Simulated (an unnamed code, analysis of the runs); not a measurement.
# Scatterers in a linear Na chain, part 2 of 3

Wanted: T(E), conductance and thermopower of the chain with each of a few defects.

unnamed code; DFT PBE, plane waves, PAW; relaxation of a chain's period (the session's first sound run).

So far, conductance of the junction (G₀): step 5 (transmission, 14 atoms, spin none, defect HH set into the …) 0.172. Also channels at the energy nearest the Fermi level, one spin: step 3 (bands of the perfect wire) 1.

## Step 6: Landauer integrals, 14 atoms

This step: Landauer integrals over the computed T(E), interpolated linearly between its energies (analysis of the runs above).

Conductance and thermopower are moments of T(E) over the thermal window; sliding the window along E stands for a gate that leaves T(E) rigid.

Numbers from this step:

```
conductance at 300 K, interpolated from T(E) : 0.1716 G₀
thermopower at 300 K                         : 0.4091 μV/K
Lorenz number over L0                        : 0.9678
```

T(E) held rigid; rough near sharp steps of T(E). The conductance at 300 K by shift of the leads' level:

shift of the leads' level (eV), log10 conductance at 300 K (G₀) and a bar from the least value:
```
    -0.95       -2.9 
    -0.85       -1.5 #################
    -0.75       -1.2 ######################
    -0.70       -1.2 ######################
    -0.60       -1.0 ########################
    -0.50       -0.9 #########################
    -0.40       -0.9 #########################
    -0.30       -0.9 #########################
    -0.25       -0.9 ##########################
    -0.15       -0.8 ##########################
    -0.05       -0.8 ###########################
     0.05       -0.8 ###########################
     0.15       -0.8 ###########################
     0.20       -0.8 ##########################
     0.30       -0.8 ##########################
     0.40       -0.8 ##########################
     0.50       -0.8 ###########################
     0.55       -0.8 ###########################
     0.65       -0.7 ###########################
     0.75       -0.7 ############################
     0.85       -0.7 ############################
     0.95       -0.7 ############################
     1.00       -0.7 ############################
     1.10       -0.7 ############################
     1.20       -0.6 #############################
     1.30       -0.6 #############################
     1.40       -0.6 #############################
     1.45       -0.6 ##############################
     1.55       -0.5 ##############################
     1.65       -0.5 ##############################
```

T(E) held rigid; rough near sharp steps of T(E). The thermopower at 300 K by shift of the leads' level:

shift of the leads' level (eV), thermopower at 300 K (μV/K) and a bar from the least value:
```
    -0.95       -407 
    -0.90       -252 ###########
    -0.80        -44 ##########################
    -0.75        -14 #############################
    -0.65        -23 ############################
    -0.60        -20 ############################
    -0.55        -13 #############################
    -0.45         -2 #############################
    -0.40         -2 #############################
    -0.30         -8 #############################
    -0.25        -10 #############################
    -0.20        -11 #############################
    -0.10         -7 #############################
    -0.05         -3 #############################
     0.05          3 ##############################
     0.10          5 ##############################
     0.15          6 ##############################
     0.25          3 ##############################
     0.30          1 ##############################
     0.40         -3 #############################
     0.45         -5 #############################
     0.55         -7 #############################
     0.60         -7 #############################
     0.65         -6 #############################
     0.75         -4 #############################
     0.80         -4 #############################
     0.90         -2 #############################
     0.95         -2 #############################
     1.00         -2 #############################
     1.10         -3 #############################
     1.15         -4 #############################
     1.25         -4 #############################
     1.30         -5 #############################
     1.35         -5 #############################
     1.45         -4 #############################
     1.50         -4 #############################
     1.60         -2 #############################
     1.65         -1 ##############################
```

The two levels move by half the bias each and T(E) is held rigid. Table of current from the zero-bias T(E) by bias:

| bias (V) | current from the zero-bias T(E) (μA) |
| --- | --- |
| 0.000 | 0 |
| 0.100 | 1.32 |
| 0.200 | 2.62 |
| 0.300 | 3.86 |
| 0.400 | 5.03 |
| 0.500 | 6.14 |
| 0.600 | 7.20 |
| 0.700 | 8.23 |
| 0.800 | 9.26 |
| 0.900 | 10.3 |
| 1.000 | 11.3 |
| 1.100 | 12.4 |
| 1.200 | 13.4 |
| 1.300 | 14.5 |
| 1.400 | 15.5 |
| 1.500 | 16.5 |
| 1.600 | 17.5 |
| 1.700 | 18.4 |
| 1.800 | 19.3 |
| 1.900 | 20.1 |
| 2.000 | 20.9 |

By hand, Mott's formula: S = −(π²k²T/3e) d ln T/dE, and π²k²T/3e = 7.33 μV/K × eV at 300 K. The computed T is 0.170 at -0.075 eV and 0.169 at +0.065 eV, so d ln T/dE ≈ -0.0346 per eV and S ≈ 0.254 μV/K, against 0.409 from the integrals.

The thermopower is 0.409 μV/K. The Lorenz ratio is 0.97, where the Wiedemann-Franz law gives 1. Moving the level by up to 0.1 eV either way gives -7.0 to 5.3 μV/K.

## Step 7: Relaxing the junction, 12 atoms, spin collinear, defect one Na replaced by Hf

This step: DFT PBE, plane waves, PAW; relaxation of a junction in a chain, ends held (unnamed code).

System of this step: linear Na chain, one Na replaced by Hf. The cell holds 12 atoms: 11 Na and 1 Hf. Its edges and angles: a = 7.500 Å, b = 7.500 Å, c = 40.597 Å, α = 90.0°, β = 90.0°, γ = 90.0°. Regions: held atoms, 7 atoms (7 Na); free atoms, 5 atoms (4 Na and 1 Hf). Vacuum lies along a and b. The structure's axis is c.

5 atoms at the defect are free to relax, while 7 stay where the perfect chain has them, so that the ends still repeat as a lead.

The input, input.yaml:

```yaml
crystal:
  lattice:
    - [7.5, 0.0, 0.0]
    - [0.0, 7.5, 0.0]
    - [0.0, 0.0, 40.5973586644]
  atoms:
    - { symbol: Na, position: [0.5, 0.5, 0.0] }
    - { symbol: Na, position: [0.5, 0.5, 0.083000799] }
    - { symbol: Na, position: [0.5, 0.5, 0.166001599] }
    - { symbol: Na, position: [0.5, 0.5, 0.249002398] }
    - { symbol: Na, position: [0.5, 0.5, 0.332003198] }
    - { symbol: Na, position: [0.5, 0.5, 0.415003997] }
    - { symbol: Hf, position: [0.5, 0.5, 0.5], spin: 1.0 }
    - { symbol: Na, position: [0.5, 0.5, 0.584996003] }
    - { symbol: Na, position: [0.5, 0.5, 0.667996802] }
    - { symbol: Na, position: [0.5, 0.5, 0.750997602] }
    - { symbol: Na, position: [0.5, 0.5, 0.833998401] }
    - { symbol: Na, position: [0.5, 0.5, 0.916999201] }
magnetization:
  spin_polarized: true
kpoints:
  mp_grid: { grid: [1, 1, 2] }
scf:
  occupations: { method: fermi_dirac, width: 0.05 }
hamiltonian:
  xc: pbe
relax:
  constraints: [{ sites: [0, 1, 2, 3, 9, 10, 11] }]
  f_tol: 0.03
  max_steps: 40
```

On the command line:

```sh
dft run input.yaml --threads 4 --pin off --max-ram 8192MiB --backend cpu --events-out ev --progress --plain --runs-dir out
```

It took 22 s on 4 threads of Intel Xeon 6975P-C (Granite Rapids), shared host; peak memory 3.3 GiB.

The steps of the relaxation:

| step | energy less that of the first step (eV) | largest force component (eV/Å) |
| --- | --- | --- |
| 1 | 0.0000 | 0.0358 |
| 2 | -0.0004 | 0.0288 |

The run keeps the 16 symmetry operations that it works with, so distortions that break them were not tested.

Final coordinates:

```cif
data_structure
_symmetry_space_group_name_H-M 'P 1'
_symmetry_Int_Tables_number 1
_cell_length_a 7.5000
_cell_length_b 7.5000
_cell_length_c 40.5974
_cell_angle_alpha 90.000
_cell_angle_beta 90.000
_cell_angle_gamma 90.000
_cell_volume 2283.60
loop_
_atom_site_label
_atom_site_type_symbol
_atom_site_fract_x
_atom_site_fract_y
_atom_site_fract_z
_atom_site_occupancy
Na1 Na 0.50000 0.50000 0.00000 1
Na2 Na 0.50000 0.50000 0.08300 1
Na3 Na 0.50000 0.50000 0.16600 1
Na4 Na 0.50000 0.50000 0.24900 1
Na5 Na 0.50000 0.50000 0.33195 1
Na6 Na 0.50000 0.50000 0.41486 1
Hf7 Hf 0.50000 0.50000 0.50000 1
Na8 Na 0.50000 0.50000 0.58514 1
Na9 Na 0.50000 0.50000 0.66805 1
Na10 Na 0.50000 0.50000 0.75100 1
Na11 Na 0.50000 0.50000 0.83400 1
Na12 Na 0.50000 0.50000 0.91700 1
```

Numbers from this step:

| Property | Result |
| --- | --- |
| energy at zero smearing | -32060.8905 eV |
| total moment | 2.330 μB |
| absolute moment | 3.112 μB |

Site moment by atom:

| atom | site moment (μB) |
| --- | --- |
| Na1 | -0.01 |
| Na2 | 0.01 |
| Na3 | -0.01 |
| Na4 | 0.01 |
| Na5 | -0.01 |
| Na6 | 0.03 |
| Hf7 | 1.55 |
| Na8 | 0.03 |
| Na9 | -0.01 |
| Na10 | 0.01 |
| Na11 | -0.01 |
| Na12 | 0.01 |

The largest force component on a free atom ends at 0.029 eV/Å, under the limit of 0.03. Hf ends nearest to Na at 3.46 Å and Na at 3.46 Å; its sphere holds +1.55 μB.

## Step 8: Transmission between the leads, 12 atoms, spin collinear, defect one Na replaced by Hf

This step: DFT PBE, plane waves, PAW; transmission of a junction in a chain (unnamed code).

The transmission is computed for this geometry, now with spin, unlike the transmission run before, since moments are present or seeded here.

The input, input.yaml:

```yaml
crystal:
  lattice:
    - [7.5, 0.0, 0.0]
    - [0.0, 7.5, 0.0]
    - [0.0, 0.0, 40.5973586644]
  atoms:
    - { symbol: Na, position: [0.5, 0.5, 0.0] }
    - { symbol: Na, position: [0.5, 0.5, 0.083000799] }
    - { symbol: Na, position: [0.5, 0.5, 0.166001599] }
    - { symbol: Na, position: [0.5, 0.5, 0.249002398] }
    - { symbol: Na, position: [0.5, 0.5, 0.3319549048] }
    - { symbol: Na, position: [0.5, 0.5, 0.4148604505] }
    - { symbol: Hf, position: [0.5, 0.5, 0.5], spin: 1.55 }
    - { symbol: Na, position: [0.5, 0.5, 0.5851395495] }
    - { symbol: Na, position: [0.5, 0.5, 0.6680450952] }
    - { symbol: Na, position: [0.5, 0.5, 0.750997602] }
    - { symbol: Na, position: [0.5, 0.5, 0.833998401] }
    - { symbol: Na, position: [0.5, 0.5, 0.916999201] }
magnetization:
  spin_polarized: true
kpoints:
  mp_grid: { grid: [1, 1, 3] }
scf:
  occupations: { method: fermi_dirac, width: 0.05 }
hamiltonian:
  xc: pbe
output:
  transmission:
    e_range: [-2, 2]
    de: 0.035
    kmesh: [1, 1]
    reduced_basis: true
    leads: [[11, 0]]
  dos: { projected: true, e_range: [-4, 3] }
  write_potential: true
  write_density: true
  volumetric_format: npy
```

The job ended after 92 s (4 threads; peak memory 3.6 GiB).

Numbers from this step:

```
energy at zero smearing                                       : -32060.8835 eV
total moment                                                  : 2.324 μB
absolute moment                                               : 3.135 μB
transmission at the energy nearest the Fermi level, spin up   : 0.7750
transmission at the energy nearest the Fermi level, spin down : 0.4416
channels at the energy nearest the Fermi level, spin up       : 1
channels at the energy nearest the Fermi level, spin down     : 1
step of the lead's Hamiltonian                                : 30.9 meV
conductance of the junction                                   : 0.6153 G₀
```

The transmission by energy, zero at the Fermi level:

| energy (eV) | spin up | spin down |
| --- | --- | --- |
| -2.000 | 0 | 0 |
| -1.895 | 0 | 0 |
| -1.790 | 0 | 0 |
| -1.685 | 0 | 0 |
| -1.615 | 0 | 0 |
| -1.510 | 0 | 0 |
| -1.405 | 0 | 0 |
| -1.300 | 0 | 0 |
| -1.195 | 0 | 0 |
| -1.090 | 0 | 0 |
| -0.985 | 0 | 0 |
| -0.915 | 0 | 0 |
| -0.810 | 0.101 | 0.0871 |
| -0.705 | 0.197 | 0.328 |
| -0.670 | 0.200 | 0.349 |
| -0.600 | 0.0220 | 0.431 |
| -0.495 | 0.902 | 0.622 |
| -0.460 | 0.999 | 0.669 |
| -0.390 | 0.982 | 0.698 |
| -0.285 | 0.998 | 0.618 |
| -0.215 | 0.943 | 0.540 |
| -0.110 | 0.821 | 0.459 |
| -0.005 | 0.775 | 0.442 |
| 0.100 | 0.807 | 0.481 |
| 0.205 | 0.874 | 0.564 |
| 0.310 | 0.931 | 0.671 |
| 0.415 | 0.963 | 0.768 |
| 0.485 | 0.972 | 0.812 |
| 0.555 | 0.974 | 0.837 |
| 0.590 | 0.974 | 0.841 |
| 0.695 | 0.966 | 0.813 |
| 0.800 | 0.951 | 0.673 |
| 0.905 | 0.932 | 0.208 |
| 1.010 | 0.912 | 0.212 |
| 1.115 | 0.895 | 0.691 |
| 1.185 | 0.886 | 0.802 |
| 1.290 | 0.872 | 0.862 |
| 1.395 | 0.857 | 0.877 |
| 1.430 | 0.851 | 0.877 |
| 1.500 | 0.835 | 0.875 |
| 1.605 | 0.801 | 0.866 |
| 1.710 | 0.745 | 0.854 |
| 1.815 | 0.659 | 0.836 |
| 1.885 | 0.578 | 0.814 |

Table of open channels of the lead by energy, zero at the Fermi level:

| energy (eV) | spin up | spin down |
| --- | --- | --- |
| -0.915 | 0 | 0 |
| -0.810 | 1 | 1 |
| -0.705 | 1 | 1 |
| -0.600 | 1 | 1 |
| -0.495 | 1 | 1 |
| -0.390 | 1 | 1 |
| -0.285 | 1 | 1 |
| -0.215 | 1 | 1 |
| -0.110 | 1 | 1 |
| -0.005 | 1 | 1 |
| 0.100 | 1 | 1 |
| 0.205 | 1 | 1 |
| 0.310 | 1 | 1 |
| 0.415 | 1 | 1 |
| 0.485 | 1 | 1 |
| 0.590 | 1 | 1 |
| 0.695 | 1 | 1 |
| 0.800 | 1 | 1 |
| 0.905 | 1 | 1 |
| 1.010 | 1 | 1 |
| 1.115 | 1 | 1 |
| 1.185 | 1 | 1 |
| 1.290 | 1 | 1 |
| 1.395 | 1 | 1 |
| 1.500 | 1 | 1 |
| 1.605 | 1 | 1 |
| 1.710 | 1 | 1 |
| 1.815 | 1 | 1 |
| 1.885 | 1 | 1 |

Projected DOS an atom over height of the atomic layer and energy from the Fermi level. Layers: Na Na Na Na Na Na Hf Na Na Na Na Na (hydrogen named only where alone); broadened by a Gaussian of 0.15 eV, since few k-points sample the long cell.

Ten even steps from '0' (0.00 states/eV) to '9' (7.12 states/eV), each cell a mean:
```
000000400000
000000600000
000000900000
000000600000
000000500000
000000800000
000001510000
111111511111
111121312111
111110001111
000000000000
000000000000
000000000000
000000200000
000000100000
000000000000
000000200000
000000100000
000000000000
000000000000
000000000000
000000000000
```
Columns: height of the atomic layer (Å) from 0 to 37.2; rows upwards: energy from the Fermi level (eV) from -3.98 to 1.47.

The conductance is 0.615 G₀, with 1 spin-up and 1 spin-down channels open in the lead. The lead's Hamiltonian steps by 30.9 meV, which the program calls too much for a lead.

## Step 9: Conductance and thermopower from T(E), 12 atoms

This step: Landauer integrals over the computed T(E), interpolated linearly between its energies (analysis of the runs above).

This step gave:

| Quantity | Value |
| --- | --- |
| conductance at 300 K, interpolated from T(E) | 0.6159 G₀ |
| thermopower at 300 K | -0.6484 μV/K |
| Lorenz number over L0 | 1.032 |
| spin polarisation of the transmission | 27.33 % |

T(E) held rigid; rough near sharp steps of T(E). The conductance at 300 K by shift of the leads' level:

| shift of the leads' level (eV) | conductance at 300 K (G₀) |
| --- | --- |
| -0.90 | 0.00798 |
| -0.80 | 0.112 |
| -0.65 | 0.261 |
| -0.55 | 0.432 |
| -0.40 | 0.829 |
| -0.30 | 0.808 |
| -0.15 | 0.678 |
| -0.05 | 0.621 |
| 0.05 | 0.626 |
| 0.20 | 0.716 |
| 0.30 | 0.792 |
| 0.45 | 0.877 |
| 0.55 | 0.902 |
| 0.70 | 0.881 |
| 0.80 | 0.795 |
| 0.90 | 0.601 |
| 1.05 | 0.665 |
| 1.15 | 0.812 |
| 1.30 | 0.866 |
| 1.40 | 0.865 |
| 1.55 | 0.845 |
| 1.65 | 0.819 |

T(E) held rigid; rough near sharp steps of T(E). The thermopower at 300 K by shift of the leads' level:

shift of the leads' level (eV), thermopower at 300 K (μV/K) and a bar from the least value:
```
    -0.90       -328 
    -0.85       -193 ############
    -0.75        -51 ########################
    -0.70        -21 ##########################
    -0.60        -41 #########################
    -0.55        -63 #######################
    -0.50        -41 #########################
    -0.40         -3 ############################
    -0.35          2 ############################
    -0.30          5 #############################
    -0.20         10 #############################
    -0.15          9 #############################
    -0.05          3 ############################
     0.00         -1 ############################
     0.05         -4 ############################
     0.15         -7 ###########################
     0.20         -8 ###########################
     0.25         -7 ###########################
     0.35         -6 ############################
     0.40         -4 ############################
     0.50         -2 ############################
     0.55         -1 ############################
     0.60          0 ############################
     0.70          4 ############################
     0.75          7 #############################
     0.80         13 #############################
     0.90         22 ##############################
     0.95          5 #############################
     1.05        -21 ##########################
     1.10        -14 ###########################
     1.15         -8 ###########################
     1.25         -2 ############################
     1.30         -1 ############################
     1.35          0 ############################
     1.45          1 ############################
     1.50          1 ############################
     1.60          2 ############################
     1.65          3 ############################
```

The two levels move by half the bias each and T(E) is held rigid. Table of current from the zero-bias T(E) by bias:

| bias (V) | current from the zero-bias T(E) (μA) |
| --- | --- |
| 0.000 | 0 |
| 0.100 | 4.79 |
| 0.200 | 9.70 |
| 0.300 | 14.8 |
| 0.400 | 20.2 |
| 0.500 | 26.0 |
| 0.600 | 32.1 |
| 0.700 | 38.4 |
| 0.800 | 44.8 |
| 0.900 | 51.3 |
| 1.000 | 57.6 |
| 1.100 | 63.2 |
| 1.200 | 68.0 |
| 1.300 | 72.6 |
| 1.400 | 77.0 |
| 1.500 | 81.2 |
| 1.600 | 85.0 |
| 1.700 | 88.2 |
| 1.800 | 90.8 |
| 1.900 | 93.0 |
| 2.000 | 95.1 |

The thermopower is -0.648 μV/K. The Lorenz ratio is 1.03, where the Wiedemann-Franz law gives 1. Moving the level by up to 0.1 eV either way gives -6.0 to 6.6 μV/K.

## Step 10: Relaxation of the scattering region, 16 atoms, spin none, defect CCCC set into the chain

This step: DFT PBE, plane waves, PAW; relaxation of a junction in a chain, ends held (unnamed code).

System of this step: linear Na chain, CCCC set into the chain. The cell holds 16 atoms: 12 Na and 4 C. Cell: a = 7.500 Å, b = 7.500 Å, c = 45.756 Å, α = 90.0°, β = 90.0°, γ = 90.0°. Regions: held atoms, 7 atoms (7 Na); free atoms, 9 atoms (5 Na and 4 C). Vacuum lies along a and b. The structure's axis is c.

9 atoms at the defect are free to relax, while 7 stay where the perfect chain has them, so that the ends still repeat as a lead.

The input, input.yaml:

```yaml
crystal:
  lattice:
    - [7.5, 0.0, 0.0]
    - [0.0, 7.5, 0.0]
    - [0.0, 0.0, 45.7557586644]
  atoms:
    - { symbol: Na, position: [0.5, 0.5, 0.0] }
    - { symbol: Na, position: [0.5, 0.5, 0.073643478] }
    - { symbol: Na, position: [0.5, 0.5, 0.147286957] }
    - { symbol: Na, position: [0.5, 0.5, 0.220930435] }
    - { symbol: Na, position: [0.5, 0.5, 0.294573913] }
    - { symbol: Na, position: [0.5, 0.5, 0.368217392] }
    - { symbol: Na, position: [0.5, 0.5, 0.44186087] }
    - { symbol: Na, position: [0.5, 0.5, 0.631782608] }
    - { symbol: Na, position: [0.5, 0.5, 0.705426087] }
    - { symbol: Na, position: [0.5, 0.5, 0.779069565] }
    - { symbol: Na, position: [0.5, 0.5, 0.852713043] }
    - { symbol: Na, position: [0.5, 0.5, 0.926356522] }
    - { symbol: C, position: [0.5, 0.5, 0.492105912] }
    - { symbol: C, position: [0.5, 0.5, 0.519861981] }
    - { symbol: C, position: [0.5, 0.5, 0.54761805] }
    - { symbol: C, position: [0.5, 0.5, 0.575374119] }
kpoints:
  mp_grid: { grid: [1, 1, 2] }
scf:
  occupations: { method: fermi_dirac, width: 0.05 }
hamiltonian:
  xc: pbe
relax:
  constraints: [{ sites: [0, 1, 2, 3, 9, 10, 11] }]
  f_tol: 0.03
  max_steps: 40
```

The job ended after 22 s (4 threads; peak memory 2.4 GiB).

Relaxation path:

| step | energy less that of the first step (eV) | largest force component (eV/Å) |
| --- | --- | --- |
| 1 | 0.0000 | 5.1784 |
| 2 | -0.3732 | 1.9308 |
| 3 | -0.4181 | 0.1512 |
| 4 | -0.4394 | 0.1872 |
| 5 | -0.4448 | 0.0086 |
| 6 | -0.4448 | 0.0086 |

The run keeps the 8 symmetry operations that it works with, so distortions that break them were not tested.

The atoms that moved most (Å):

| atom | dx | dy | dz | length |
| --- | --- | --- | --- | --- |
| Na7 | 0.000 | 0.000 | 0.197 | 0.197 |
| C15 | 0.000 | 0.000 | 0.196 | 0.196 |
| C16 | 0.000 | 0.000 | 0.179 | 0.179 |
| Na8 | 0.000 | 0.000 | -0.168 | 0.168 |
| Na9 | 0.000 | 0.000 | 0.159 | 0.159 |
| C13 | 0.000 | 0.000 | 0.133 | 0.133 |
| Na6 | 0.000 | 0.000 | -0.132 | 0.132 |
| C14 | 0.000 | 0.000 | 0.116 | 0.116 |

Numbers from this step:

| Property | Result |
| --- | --- |
| energy at zero smearing | -18829.1400 eV |

The largest force component on a free atom ends at 0.009 eV/Å, under the limit of 0.03. The first C ends nearest to C at 1.25 Å and Na at 2.24 Å.

[end of part 2 of 3]

[Logs are printed without paths, hosts, clocks, repeated set-up lines and the standing remarks that a program may print on its own settings, such as how far it seeks lower states.]

[Hosts, paths, dates, database ids (printed as entryN), source tags and the programs' standing remarks are cut or masked in the printed files.]
